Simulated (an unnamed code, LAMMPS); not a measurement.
# Molecular dynamics of Li+ triflate in gamma-butyrolactone and sulfolane and fluoroethylene carbonate at 410 K (233 atoms), part 2 of 3

Aim: follow Li+ triflate in gamma-butyrolactone and sulfolane and fluoroethylene carbonate at 410 K (233 atoms) for a short time with forces from DFT, then look at structure and electrons in the last frame.

unnamed code; Kohn-Sham DFT, PBE+D3(BJ), PAW (set soft_2), plane waves.

The cell: 45 O, 9 S, 65 C, 101 H, 11 F and 2 Li. The network of contacts between molecules at the start is that of the classical potential that made the cell. The density was typed from a rule of thumb and may lie off the real one at this temperature. Only the Γ point is sampled, in a cell whose shortest periodic width is 14 Å.

So far. Step 3 (Single point at the start): Neighbours are counted within 1.34 Å (H-C), 1.85 Å (C-C), 1.73 Å (C-O), 1.62 Å (C-F), 2.21 Å (C-S), 1.88 Å (O-S), 2.27 Å (O-Li).

## (4) Dynamics at 410 K

A Nosé–Hoover thermostat steers the temperature while disturbing the dynamics little. The time step is 0.5 fs, short enough for the stretching of bonds to hydrogen.

Input file input.yaml:

```yaml
crystal:
  lattice:
    - [14.10825, 0.0, 0.0]
    - [0.0, 14.10825, 0.0]
    - [0.0, 0.0, 14.10825]
  atoms:
    [... the 233 atom lines of step 3 ...]
kpoints:
  mp_grid: { grid: [1, 1, 1] }
hamiltonian:
  xc: pbe
  dispersion: d3bj
scf:
  occupations: { method: fixed }
output:
  forces: true
md:
  timestep: 0.5
  n_steps: 60
  ensemble: nvt_nose_hoover
  temperature: 410
  initial_velocities: maxwell_boltzmann
  seed: 8442
```

Command:

```console
$ dft run input.yaml --threads 4 --pin off --max-ram 8192MiB --backend cpu --events-out ev --progress --plain --runs-dir out
```

Numbers of over 12 decimals in the logs are rounded to 6 here.

Output:

```text
Warning: md: disabling space-group detection — thermal motion breaks the input geometry's symmetry, so no spatial operation reduces the k-mesh or symmetrises the density; time reversal is kept, so that k and −k are solved as one point where they differ and the mesh holds both, and exact exchange and, on two spinor components, a DFT+U term hold to it where the run has them: [...]
[...]
Crystal: 233 atoms, lattice volume = 2808.144 Å³
Basis set: ecut = 420 eV, 54891 PW (Γ), exchange–correlation on 192×192×192 points (8 copies of the dense FFT grid, shifted against one another)
Bands: 617, of which v1, the nominal top of the filled ones, is band 384 counted from 1 (383 counted from 0)
Symmetry: 1 space group operations
k-points: 1
[...]
SCF iter   1: F=—  HF=-60854.289270 eV  |F-HF|=—  |Δ(HF+E_count)|=         —  Δρ=6.72e-3  dr2=1.45e0  ethr=1.77e-3  ⟨swp⟩=5.0  Hψ=2043  notcnv=0  defer=227
[...]
SCF iter  11: F=-60853.891609 eV  HF=-60853.891609 eV  |F-HF|=3.34e-8  |Δ(HF+E_count)|=   1.37e-7  Δρ=1.13e-6  dr2=4.26e-8  ethr=1.30e-11  ⟨swp⟩=3.0  Hψ=1790  notcnv=0
SCF 1 converged in 11 iterations: F = -60853.891609 eV  dr2 = 4.26e-8
[...]
md step     0: t =     0.00 fs  T =   410.0 K  F+E_penalty+E_count = -60853.89160885 eV  E_kin = 12.295211 eV  conserved = -60841.59639776 eV  (11 SCF iters)
[... from here on, the SCF cycles and remarks between the steps are left out ...]
md step     1: t =     0.50 fs  T =   413.5 K  F+E_penalty+E_count = -60854.00000190 eV  E_kin = 12.400265 eV  conserved = -60841.59973575 eV  (9 SCF iters)
md step     2: t =     1.00 fs  T =   424.9 K  F+E_penalty+E_count = -60854.35160028 eV  E_kin = 12.741187 eV  conserved = -60841.61040485 eV  (9 SCF iters)
md step     3: t =     1.50 fs  T =   438.8 K  F+E_penalty+E_count = -60854.77914181 eV  E_kin = 13.157614 eV  conserved = -60841.62148717 eV  (9 SCF iters)
md step     4: t =     2.00 fs  T =   449.4 K  F+E_penalty+E_count = -60855.10441535 eV  E_kin = 13.476940 eV  conserved = -60841.62735619 eV  (9 SCF iters)
md step     5: t =     2.50 fs  T =   453.4 K  F+E_penalty+E_count = -60855.22487878 eV  E_kin = 13.597977 eV  conserved = -60841.62663944 eV  (5 SCF iters)
md step     6: t =     3.00 fs  T =   450.8 K  F+E_penalty+E_count = -60855.13935217 eV  E_kin = 13.517702 eV  conserved = -60841.62117316 eV  (5 SCF iters)
md step     7: t =     3.50 fs  T =   443.8 K  F+E_penalty+E_count = -60854.92390042 eV  E_kin = 13.309337 eV  conserved = -60841.61380819 eV  (4 SCF iters)
md step     8: t =     4.00 fs  T =   436.2 K  F+E_penalty+E_count = -60854.68892688 eV  E_kin = 13.080764 eV  conserved = -60841.60707974 eV  (4 SCF iters)
md step     9: t =     4.50 fs  T =   431.3 K  F+E_penalty+E_count = -60854.53873978 eV  E_kin = 12.934491 eV  conserved = -60841.60280130 eV  (5 SCF iters)
md step    10: t =     5.00 fs  T =   431.4 K  F+E_penalty+E_count = -60854.54187554 eV  E_kin = 12.938190 eV  conserved = -60841.60183970 eV  (9 SCF iters)
md step    11: t =     5.50 fs  T =   437.2 K  F+E_penalty+E_count = -60854.71651726 eV  E_kin = 13.110303 eV  conserved = -60841.60393220 eV  (5 SCF iters)
md step    12: t =     6.00 fs  T =   447.6 K  F+E_penalty+E_count = -60855.03342986 eV  E_kin = 13.422654 eV  conserved = -60841.60800418 eV  (4 SCF iters)
md step    13: t =     6.50 fs  T =   460.7 K  F+E_penalty+E_count = -60855.43166971 eV  E_kin = 13.815553 eV  conserved = -60841.61277979 eV  (5 SCF iters)
md step    14: t =     7.00 fs  T =   474.1 K  F+E_penalty+E_count = -60855.83842694 eV  E_kin = 14.217363 eV  conserved = -60841.61705840 eV  (5 SCF iters)
md step    15: t =     7.50 fs  T =   485.6 K  F+E_penalty+E_count = -60856.18796388 eV  E_kin = 14.563137 eV  conserved = -60841.62002144 eV  (5 SCF iters)
md step    16: t =     8.00 fs  T =   493.8 K  F+E_penalty+E_count = -60856.43442159 eV  E_kin = 14.806932 eV  conserved = -60841.62173394 eV  (5 SCF iters)
md step    17: t =     8.50 fs  T =   497.6 K  F+E_penalty+E_count = -60856.55192161 eV  E_kin = 14.922169 eV  conserved = -60841.62288374 eV  (5 SCF iters)
md step    18: t =     9.00 fs  T =   496.7 K  F+E_penalty+E_count = -60856.52628557 eV  E_kin = 14.894651 eV  conserved = -60841.62349091 eV  (5 SCF iters)
md step    19: t =     9.50 fs  T =   491.0 K  F+E_penalty+E_count = -60856.35616836 eV  E_kin = 14.724573 eV  conserved = -60841.62202862 eV  (5 SCF iters)
md step    20: t =    10.00 fs  T =   481.7 K  F+E_penalty+E_count = -60856.07444434 eV  E_kin = 14.446718 eV  conserved = -60841.61661549 eV  (9 SCF iters)
md step    21: t =    10.50 fs  T =   471.9 K  F+E_penalty+E_count = -60855.77157798 eV  E_kin = 14.150891 eV  conserved = -60841.60793496 eV  (5 SCF iters)
md step    22: t =    11.00 fs  T =   465.7 K  F+E_penalty+E_count = -60855.58057529 eV  E_kin = 13.965369 eV  conserved = -60841.60073418 eV  (5 SCF iters)
md step    23: t =    11.50 fs  T =   466.5 K  F+E_penalty+E_count = -60855.60574302 eV  E_kin = 13.988752 eV  conserved = -60841.60071125 eV  (5 SCF iters)
[...]
md step    53: t =    26.50 fs  T =   446.8 K  F+E_penalty+E_count = -60855.10412241 eV  E_kin = 13.400129 eV  conserved = -60841.60540386 eV  (5 SCF iters)
md step    54: t =    27.00 fs  T =   441.7 K  F+E_penalty+E_count = -60854.95069693 eV  E_kin = 13.246666 eV  conserved = -60841.60187531 eV  (5 SCF iters)
md step    55: t =    27.50 fs  T =   441.9 K  F+E_penalty+E_count = -60854.96144136 eV  E_kin = 13.253194 eV  conserved = -60841.60248958 eV  (5 SCF iters)
md step    56: t =    28.00 fs  T =   447.3 K  F+E_penalty+E_count = -60855.12982484 eV  E_kin = 13.413662 eV  conserved = -60841.60672250 eV  (5 SCF iters)
md step    57: t =    28.50 fs  T =   455.8 K  F+E_penalty+E_count = -60855.39384152 eV  E_kin = 13.667958 eV  conserved = -60841.61263687 eV  (4 SCF iters)
md step    58: t =    29.00 fs  T =   464.5 K  F+E_penalty+E_count = -60855.66517505 eV  E_kin = 13.930141 eV  conserved = -60841.61782683 eV  (4 SCF iters)
md step    59: t =    29.50 fs  T =   471.0 K  F+E_penalty+E_count = -60855.86586803 eV  E_kin = 14.123986 eV  conserved = -60841.62055094 eV  (5 SCF iters)
md step    60: t =    30.00 fs  T =   473.8 K  F+E_penalty+E_count = -60855.95498313 eV  E_kin = 14.208747 eV  conserved = -60841.62063132 eV  (9 SCF iters)
SCF converged after 9 iterations
Free energy (F): -60855.954983 eV
[...]
Internal energy: -60855.954983 eV  (E = F + TS)
E sigma→0 (E₀):  -60855.954983 eV
Fermi energy:    -0.845793 eV
[...]
--- Forces (eV/Å), atoms counted from 1 ---
  atom   1  O     -0.45029421     0.21861245     0.20798600
  atom   2  S      1.45664086     0.15774259    -0.55625636
  atom   3  O     -1.12626669     0.38436895     0.30583836
  atom   4  C      0.87740404     1.15287373     2.27542086
  atom   5  C     -1.40290165    -0.04389012     0.28718950
  atom   6  C     -0.06513884     1.05899138     0.39211170
  atom   7  C     -0.96874688    -2.14780633    -0.36137823
  atom   8  H     -0.49074753    -0.36857910    -0.23023241
  atom   9  H     -0.57581127    -0.77363746    -1.39360200
  atom  10  H      0.00619302     0.17692540    -0.56935998
  atom  11  H      1.56280994     0.00961813    -0.26544042
  atom  12  H     -0.51539966    -0.21151019    -0.30694089
  atom  13  H      0.61915079    -0.53037930    -0.38982187
  atom  14  H      0.54541394     0.01658631     0.87082224
[...]
atom 232  Li    -0.10929256     0.21356422     0.23923055
  atom 233  Li     0.02395722     0.48217404     0.18843528
  max |Σ_I F_I| component: 1.03e-4 eV/Å
--- MD trajectory: 60 steps, t = 0.0 → 30.0 fs ---
  final state: T = 473.8 K   F+E_penalty+E_count = -60855.95498313 eV   E_kin = 14.208747 eV
  conserved energy: peak-to-peak 3.281e-2 eV (1.408e-4 eV/atom) over 30.0 fs
```

Elapsed: 27 min, on 4 threads of Arm Neoverse V2, shared host; peak memory 4 GiB; 1.8 h of CPU time.

The program notes that it switched symmetry off.

The trajectory, sampled:

```
time (fs)  T (K)  potential (meV/atom)  conserved (meV/atom)
      0.0    410                   0.0                  0.00
      2.0    449                  -5.2                 -0.13
      4.0    436                  -3.4                 -0.05
      6.0    448                  -4.9                 -0.05
      8.0    494                 -10.9                 -0.11
     10.0    482                  -9.4                 -0.09
     12.0    474                  -8.4                 -0.05
     14.0    483                  -9.6                 -0.12
     16.0    421                  -1.6                 -0.01
     18.0    427                  -2.4                 -0.08
     20.0    431                  -3.0                 -0.09
     22.0    414                  -0.8                 -0.03
     24.0    458                  -6.7                 -0.12
     26.0    455                  -6.3                 -0.07
     28.0    447                  -5.3                 -0.04
     30.0    474                  -8.9                 -0.10
```

Mean square displacement from the first frame to the last: O 0.031 Å², S 0.013 Å², C 0.033 Å², H 0.11 Å², F 0.033 Å², Li 0.050 Å².

The mean square displacement by time lag:

```
time lag (fs)   C (Å²)   F (Å²)   H (Å²)  Li (Å²)   O (Å²)   S (Å²)
         0.50   2.7e-5   1.4e-5   2.7e-4   2.2e-5   1.7e-5   9.1e-6
         1.00   1.1e-4   5.7e-5  0.00108   8.9e-5   6.7e-5   3.6e-5
         1.50   2.4e-4   1.3e-4  0.00240   2.0e-4   1.5e-4   8.1e-5
         2.50   6.6e-4   3.6e-4  0.00637   5.5e-4   4.1e-4   2.2e-4
         3.50  0.00128   7.0e-4   0.0117  0.00106   8.0e-4   4.3e-4
         4.00  0.00165   9.2e-4   0.0147  0.00138  0.00104   5.6e-4
         4.50  0.00207  0.00116   0.0178  0.00173  0.00130   7.0e-4
         5.00  0.00252  0.00143   0.0209  0.00213  0.00160   8.5e-4
         6.50  0.00410  0.00239   0.0303  0.00352  0.00263  0.00139
         7.00  0.00468  0.00276   0.0333  0.00405  0.00302  0.00159
         7.50  0.00530  0.00316   0.0363  0.00461  0.00343  0.00180
         8.00  0.00593  0.00358   0.0392  0.00521  0.00385  0.00202
         8.50  0.00659  0.00402   0.0421  0.00583  0.00430  0.00224
        10.00  0.00869  0.00548   0.0508  0.00790  0.00574  0.00294
        10.50  0.00942  0.00600   0.0538  0.00865  0.00624  0.00318
        11.00   0.0102  0.00654   0.0568  0.00942  0.00676  0.00342
        11.50   0.0109  0.00710   0.0599   0.0102  0.00729  0.00367
        12.50   0.0124  0.00826   0.0660   0.0119  0.00838  0.00415
        13.50   0.0140  0.00947   0.0717   0.0137  0.00949  0.00464
        14.00   0.0148   0.0101   0.0744   0.0146   0.0101  0.00487
        15.00   0.0163   0.0114   0.0788   0.0165   0.0112  0.00534
```

The drift taken off is the plain mean over atoms, not the centre of mass, so with hydrogen in the cell the heavy atoms' values at short lags are too large.

Over the second half of 30 fs the temperature averages 440 K, rising from about 426 to 457 K (means over the first and last quarter of that half). The conserved energy stays within 0.14 meV/atom, peak to peak. From first frame to last H has the largest mean square displacement, 0.11 Å² at the end; the farthest move is 0.74 Å. The run spans 0.03 ps, too short for its means to be equilibrium values.

## (5) Local order late in the run

The g(r) is a mean over the second half; what follows it is taken at the last frame.

Bonds before and after, by the cutoffs listed below:

```
pair  bonds before  bonds after  mean before (Å)  mean after (Å)  spread before (Å)  spread after (Å)
 H-C           101          101            1.092           1.103              0.042             0.036
 C-C            41           41            1.506           1.528              0.037             0.037
 C-O            40           40            1.341           1.360              0.081             0.105
 C-F            11           11            1.371           1.385              0.019             0.025
 C-S            16           16            1.764           1.896              0.052             0.046
 O-S            20           20            1.450           1.457              0.022             0.027
O-Li             9            9            2.053           2.073              0.176             0.164
```

Density 1.25 g/cm³, 12.05 Å³ an atom.

Mean of 17 frames. Pair distribution functions g(r), in bins of 0.2 Å:

```
r (Å)  total   H-H   H-C   H-O   H-F   H-S  H-Li
 1.00   1.73  0.00  7.12  0.00  0.00  0.00  0.00
 1.20   1.99  0.00  7.03  0.00  0.00  0.00  0.00
 1.40   1.15  0.00  0.00  0.00  0.00  0.00  0.00
 1.60   0.82  0.26  0.00  0.00  0.00  0.00  0.00
 1.80   0.67  2.85  0.00  0.00  0.00  0.00  0.00
 2.00   0.50  0.32  0.57  0.80  1.47  0.00  0.00
 2.20   1.46  0.48  3.94  0.75  0.72  0.16  0.00
 2.40   1.21  1.45  0.72  0.61  0.61  4.54  0.00
 2.60   0.94  1.67  0.22  1.17  1.40  1.13  0.00
 2.80   1.02  1.27  0.60  1.77  0.75  0.55  0.00
 3.00   0.91  1.20  0.86  1.40  0.97  1.30  0.00
 3.20   0.87  0.91  0.93  1.16  1.20  0.87  0.85
 3.40   0.89  0.66  1.24  0.94  1.20  0.82  0.21
 3.60   0.86  0.67  0.87  0.79  0.82  1.76  0.89
 3.80   0.81  0.77  0.68  0.83  0.75  1.19  0.93
 4.00   0.84  1.07  0.76  0.88  0.87  0.94  0.72
 4.20   0.96  1.00  0.76  1.21  1.13  0.80  1.93
 4.40   0.96  1.01  0.93  1.27  0.95  0.60  1.46
 4.60   0.99  0.94  0.96  1.12  1.04  0.72  0.61
 4.80   1.00  0.91  1.12  0.81  1.12  0.75  0.96
 5.00   1.00  0.98  1.01  0.94  0.94  0.84  0.97
 5.20   1.04  1.01  0.94  1.00  1.02  0.90  1.13
 5.40   1.03  0.99  0.97  0.91  1.31  0.79  1.73
 5.60   1.04  1.09  0.99  1.01  1.04  0.96  1.78
 5.80   1.02  0.91  1.05  0.98  1.03  0.84  1.43
 6.00   1.04  0.94  1.15  1.02  1.21  1.18  0.96
 6.20   1.08  0.98  1.14  1.04  1.10  1.30  0.78
 6.40   1.11  1.05  1.11  1.15  1.01  1.12  0.83
```

Bonds by pair of elements; cutoffs follow the first minimum of g(r), held within bounds set by covalent radii, and pairs that aren't listed don't count as bonded:

```
pair A-B  cutoff (Å)  bonds  mean length (Å)  spread (Å)  shortest (Å)  B about A  A about B
     H-C        1.34    101             1.10       0.036          1.02          1       1.55
     C-C        1.85     41             1.53       0.037          1.45       1.26       1.26
     C-O        1.73     40             1.36       0.105          1.17      0.615      0.889
     C-F        1.62     11             1.39       0.025          1.34      0.169          1
     C-S        2.21     16             1.90       0.046          1.81      0.246       1.78
     O-S        1.93     20             1.46       0.027          1.42      0.444       2.22
    O-Li        2.58      9             2.07       0.164          1.79        0.2        4.5
```

How many atoms have how many bonded neighbours:

```
element  mean    1   2   3   4  5
      C  3.85    0   0  10  55  0
      F     1   11   0   0   0  0
      H     1  101   0   0   0  0
     Li   4.5    0   0   0   1  1
      O  1.53   21  24   0   0  0
      S     4    0   0   0   9  0
```

Bond angles, per cent of each kind in bins of 5°:

```
angle (°)  C-C-H  H-C-H  C-S-O  H-C-S  C-C-O
   95–100    0.7    8.3    5.9   21.4    8.0
  100–105    8.7   16.7    5.9   21.4   16.0
  105–110   28.9   27.1   41.2   25.0   52.0
  110–115   32.9   39.6   38.2   25.0    4.0
  115–120   18.8    8.3    8.8    7.1    0.0
  120–125    9.4    0.0    0.0    0.0    4.0
  125–130    0.7    0.0    0.0    0.0   12.0
  130–135    0.0    0.0    0.0    0.0    4.0
```

Bond angles (no mean is given where the spread exceeds 20°):

```
angle  count  mean (°)  spread (°)
C-C-H    149       112         5.5
H-C-H     48       109         5.3
C-S-O     34       109         4.8
H-C-S     28       106         5.9
C-C-O     25       110         9.6
```

Bond length by coordination (bonds to H left out):

```
element  coordination  atoms  mean bond length (Å)
      C             3     10                  1.35
      C             4     55                  1.55
     Li             4      1                  2.00
     Li             5      1                  2.14
      O             1     21                  1.36
      O             2     24                  1.53
```

Rings of the network by King's shortest-path rule, up to 12 atoms, one path for each pair of neighbours; H, halogens, alkali and alkaline-earth atoms are left out, and the last column divides by all other atoms, bonded or not:

```
ring size (atoms)  rings  per network atom
                5     17             0.143
```

With the cutoffs above, 85 % of C atoms have 4, all F atoms have 1, all H atoms have 1 and 50 % of Li atoms have 4 and as many 5 bonded neighbours. The C-C-H angle averages 112° with a spread of 6°. All rings counted have 5 atoms.

[end of part 2 of 3]

[Logs are printed without paths, hosts, clocks, repeated set-up lines and the standing remarks that a program may print on its own settings, such as how far it seeks lower states.]

[Hosts, paths, dates, database ids (printed as entryN), source tags and the programs' standing remarks are cut or masked in the printed files.]
